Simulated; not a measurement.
# NaI (model cell, started as CsCl type): from the cell to its phonons, part 3 of 3

Aim: the vibrations of NaI (model cell, started as CsCl type), their spectra, and whether the structure is stable.

DFT PBEsol, scalar-relativistic, plane waves, PAW.

So far. Step 4 (Relaxing to small forces for the phonons): The forces vanish by symmetry and the pressure is 0.000 GPa, within the tolerances set. The cell now holds 31.70 Å³/atom. Step 5 (Linear response at the zone centre): Before it was imposed, the acoustic sum rule was missed by 7.0e-6 eV/Å² and the charge sum rule by 0.0043 e. Small misses are needed for a sound result but don't prove that mesh and cutoff are converged. The relaxed cell has a = 3.987 Å (conventional setting).

The structure was built from a prototype and need not be the compound's stable phase.

## Step 6: Response at finite wavevector (continued)

Interpolated from a 4×4×4 q mesh, with the LO-TO term (at Γ the limit along the path; where Γ stands inside the path, tables give the limit on arrival). Phonon branches along the path, in cm⁻¹:

| point | branch 1 | branch 2 | branch 3 | branch 4 | branch 5 | branch 6 |
| --- | --- | --- | --- | --- | --- | --- |
| Γ | 0 | 0 | 0 | 53 | 53 | 145 |
| halfway | -19 | -19 | 52 | 52 | 65 | 156 |
| X | -32 | -32 | 53 | 53 | 87 | 166 |
| halfway | -41 | 48 | 56 | 71 | 84 | 121 |
| M | -50 | 42 | 77 | 77 | 88 | 88 |
| halfway | -31 | 49 | 60 | 62 | 73 | 124 |
| Γ | 0 | 0 | 0 | 53 | 53 | 145 |
| halfway | 56 | 56 | 56 | 74 | 74 | 102 |
| R | 68 | 68 | 68 | 99 | 99 | 99 |
| halfway | 48 | 50 | 69 | 78 | 80 | 104 |
| X | -32 | -32 | 53 | 53 | 87 | 166 |
| jump to R | 68 | 68 | 68 | 99 | 99 | 99 |
| halfway | 41 | 74 | 74 | 76 | 92 | 92 |
| M | -50 | 42 | 77 | 77 | 88 | 88 |

The phonon branches as a text plot (rows in cm⁻¹):

```
    161 |    *****                                      **
    152 |  **                                          *
    143 |**       *            ******
    134 |          *          *      **               *
    125 |                    *
    116 |                  **          *             *
    107 |           *                               *
     98 |            *   **             *   ********      ***
     89 |      *****  ***                ****    **    *** * ****
     80 |     *     *******              **        ****     *****
     71 |    *       **  *******       **   ******* **    ****
     62 |   *     ***        *  *   ***  ***     *** **    *  *
     53 |***********         *******   **          **  ***  *  *
     44 |  *       **********  *     ***            *        *  *
     35 |                      *     **              *
     26 | *       *             *   *                 *
     17 |*                       * *
      8 |
     -1 |*                       **
    -10 | **                    *
    -19 |   **                **                       *
    -28 |     ****           *                          **    *
    -37 |         **       **                                  *
    -46 |           *******                                     *
         Γ      X      M          Γ            R        X|R     M
```

Tetrahedra on a 16×16×16 mesh, mean over bins of 2 cm-1. Interpolated from a 4×4×4 q mesh. Phonon density of states against wavenumber; read off at these points:

| wavenumber (cm⁻¹) | phonon density of states (1/cm⁻¹/cell) |
| --- | --- |
| -51.0 | 5.0e-5 |
| -45.0 | 0.00782 |
| -39.0 | 0.0119 |
| -33.0 | 0.0171 |
| -29.0 | 0.0201 |
| -27.0 | 0.0190 |
| -21.0 | 0.0138 |
| -15.0 | 0.0110 |
| -9.0 | 0.01 |
| -3.0 | 0.0099 |
| 3.0 | 0.00944 |
| 7.0 | 0.00933 |
| 13.0 | 0.00987 |
| 19.0 | 0.0115 |
| 25.0 | 0.0133 |
| 31.0 | 0.0167 |
| 37.0 | 0.0189 |
| 43.0 | 0.0268 |
| 49.0 | 0.0521 |
| 53.0 | 0.116 |
| 55.0 | 0.0919 |
| 61.0 | 0.0797 |
| 67.0 | 0.0980 |
| 73.0 | 0.112 |
| 77.0 | 0.130 |
| 79.0 | 0.0579 |
| 83.0 | 0.0817 |
| 85.0 | 0.0605 |
| 91.0 | 0.0310 |
| 95.0 | 0.0551 |
| 97.0 | 0.0345 |
| 103.0 | 0.0164 |
| 109.0 | 0.0135 |
| 113.0 | 0.0131 |
| 119.0 | 0.0122 |
| 125.0 | 0.0116 |
| 131.0 | 0.0118 |
| 137.0 | 0.0118 |
| 143.0 | 0.0132 |
| 149.0 | 0.00832 |
| 155.0 | 0.00524 |
| 161.0 | 0.00309 |
| 167.0 | 0 |

The partial phonon density of states has structure finer than the step of the table below, so its rows give means over 10 cm⁻¹, whole bins alone (the curve runs from -60.1 to 181 cm⁻¹). Peaks (cm⁻¹: height): I -25.3: 0.0225, 76.1: 0.0751; Na 53.4: 0.0672, 67.0: 0.0587, 92.8: 0.0447.

Phonopy on the run's constants, 15x15x15 mesh, Gaussian sigma 2.0 cm-1. Interpolated from a 4×4×4 q mesh. The partial phonon density of states by wavenumber; means over each step; values in 1/cm⁻¹/cell:

| wavenumber (cm⁻¹) | I | Na |
| --- | --- | --- |
| -50 | 0.00320 | 0 |
| -40 | 0.0123 | 1.6e-5 |
| -30 | 0.0202 | 9.6e-5 |
| -20 | 0.0163 | 2.6e-4 |
| -10 | 0.00733 | 3.4e-4 |
| 0 | 0.00273 | 1.4e-4 |
| 10 | 0.00702 | 3.1e-4 |
| 20 | 0.0137 | 5.2e-4 |
| 30 | 0.0175 | 6.7e-4 |
| 40 | 0.0189 | 0.00384 |
| 50 | 0.0271 | 0.0471 |
| 60 | 0.0347 | 0.0481 |
| 70 | 0.0583 | 0.0450 |
| 80 | 0.0502 | 0.0344 |
| 90 | 0.00637 | 0.0373 |
| 100 | 7.7e-4 | 0.0249 |
| 110 | 6.8e-4 | 0.0125 |
| 120 | 5.9e-4 | 0.0102 |
| 130 | 6.7e-4 | 0.0120 |
| 140 | 7.7e-4 | 0.0103 |
| 150 | 4.2e-4 | 0.00815 |
| 160 | 6.1e-5 | 0.00372 |
| 170 | 2.0e-7 | 2.1e-4 |

Second derivatives of the energy by pair, one row for each kind of neighbour of each atom listed. Each entry sums the pair over the periodic images of the supercell that the q mesh stands for, and in a polar crystal it holds the long-range dipole part too. Force constants by pair, by row:

| atom | neighbour | distance (Å) | third of the trace (eV/Å²) | along the pair's line (eV/Å²) |
| --- | --- | --- | --- | --- |
| Na1 | itself | 0 | 0.6333 | – |
| Na1 | I | 3.453 | -0.063 | -0.0184 |
| Na1 | Na | 3.987 | 0.007 | -0.196 |
| Na1 | Na | 5.639 | 4.00e-4 | -0.0721 |
| Na1 | I | 6.612 | 0.0041 | 0.0491 |
| Na1 | Na | 6.906 | -0.031 | -0.0857 |
| I2 | itself | 0 | 1.409 | – |
| I2 | Na | 3.453 | -0.063 | -0.0184 |
| I2 | I | 3.987 | -0.1496 | -0.8383 |
| I2 | I | 5.639 | 0.0034 | -0.0394 |
| I2 | Na | 6.612 | 0.0041 | 0.0491 |
| I2 | I | 6.906 | -0.0016 | -0.0208 |

Symmetry leaves 10 wavevectors to solve. The lowest mode among them, the acoustic zeros apart, lies at q = (0, -0.5, -0.5) and is imaginary, 50.5i cm⁻¹, so the energy falls along it.

## Step 7: Summary of results

```
space group after relaxation (within 0.01 Å)            : Pm-3m
volume per atom                                         : 31.7 Å³
gap on the k-mesh                                       : 2.27 eV
highest optical mode at the zone centre (no LO-TO term) : 53.2 cm⁻¹
top of the zone-centre spectrum with the field          : 145 cm⁻¹
lowest optical zone-centre mode                         : 53.2 cm⁻¹
mean high-frequency dielectric constant                 : 3.84
mean static dielectric constant                         : 28.5
largest Born charge (third of the trace)                : 1.33 e
lowest mode on the q mesh (acoustic modes at Γ apart)   : -50.5 cm⁻¹
highest frequency on the path or at a solved wavevector : 166 cm⁻¹
imaginary modes on the 4×4×4 q mesh                     : yes
```

Modes are clearly imaginary (beyond 10i cm⁻¹) at 5 of the 10 irreducible wavevectors, most at q = (0, -0.5, -0.5) (50.5i cm⁻¹), so this structure is not a minimum of the energy. Without the field, the optical modes at Γ form one degenerate level at 53 cm⁻¹. The highest mode in this list at Γ, 53.2 cm⁻¹, is mostly motion of Na (85 % of the kinetic energy). With the macroscopic field of the longitudinal modes the top of the zone-centre spectrum lies at 145 cm⁻¹, against 53 cm⁻¹ without it. Lattice motion raises the mean dielectric constant from 3.845 to 28.54. The strongest infrared line is at 53 cm⁻¹. No mode is Raman active to first order. With the field response the log warns that the k mesh is coarse for the force constants too, so the frequencies may not be converged. Spin-orbit coupling is left out, which can matter for the heavy elements here. The starting cell was built on a prototype and not taken from a measurement, so the phase need not exist. These are harmonic frequencies at zero temperature: anharmonic shifts, linewidths and thermal expansion are left out.

Wall times in the study that this comes from, which may hold more runs than are used here (PBEsol, NaI, cutoff 420 eV), all on 4 threads of Intel Xeon Platinum 8375C at 2.90GHz (Ice Lake), shared host:

| run | atoms | k-mesh | q-mesh | runs | wall time |
| --- | --- | --- | --- | --- | --- |
| SCF | 2 | 6×6×6 | – | 1 | 0.44 s |
| cell relaxation | 2 | 6×6×6 | – | 2 | 0.97 to 2 s each |
| cell relaxation | 2 | 8×8×8 | – | 1 | 2.3 s |
| DFPT phonons and Raman tensors | 2 | 8×8×8 | – | 1 | 33 s |
| DFPT phonons | 2 | 8×8×8 | 4×4×4 | 1 | 93 s |
| SCF | 4 | 6×4×4 | – | 8 | 1.1 to 1.2 s each |
| cell relaxation | 4 | 6×4×4 | – | 1 | 12 s |
| cell relaxation | 4 | 4×4×6 | – | 1 | 2.7 s |
| DFPT phonons and Raman tensors | 4 | 4×4×6 | – | 1 | 1.8 min |
| SCF | 8 | 6×4×4 | – | 8 | 4.2 to 5.8 s each |
| cell relaxation | 8 | 6×4×4 | – | 1 | 41 s |
| cell relaxation | 8 | 4×4×6 | – | 1 | 23 s |

[Logs are printed without paths, hosts, clocks, repeated set-up lines and the standing remarks that a program may print on its own settings, such as how far it seeks lower states.]

[Hosts, paths, dates, database ids (printed as entryN), source tags and the programs' standing remarks are cut or masked in the printed files.]
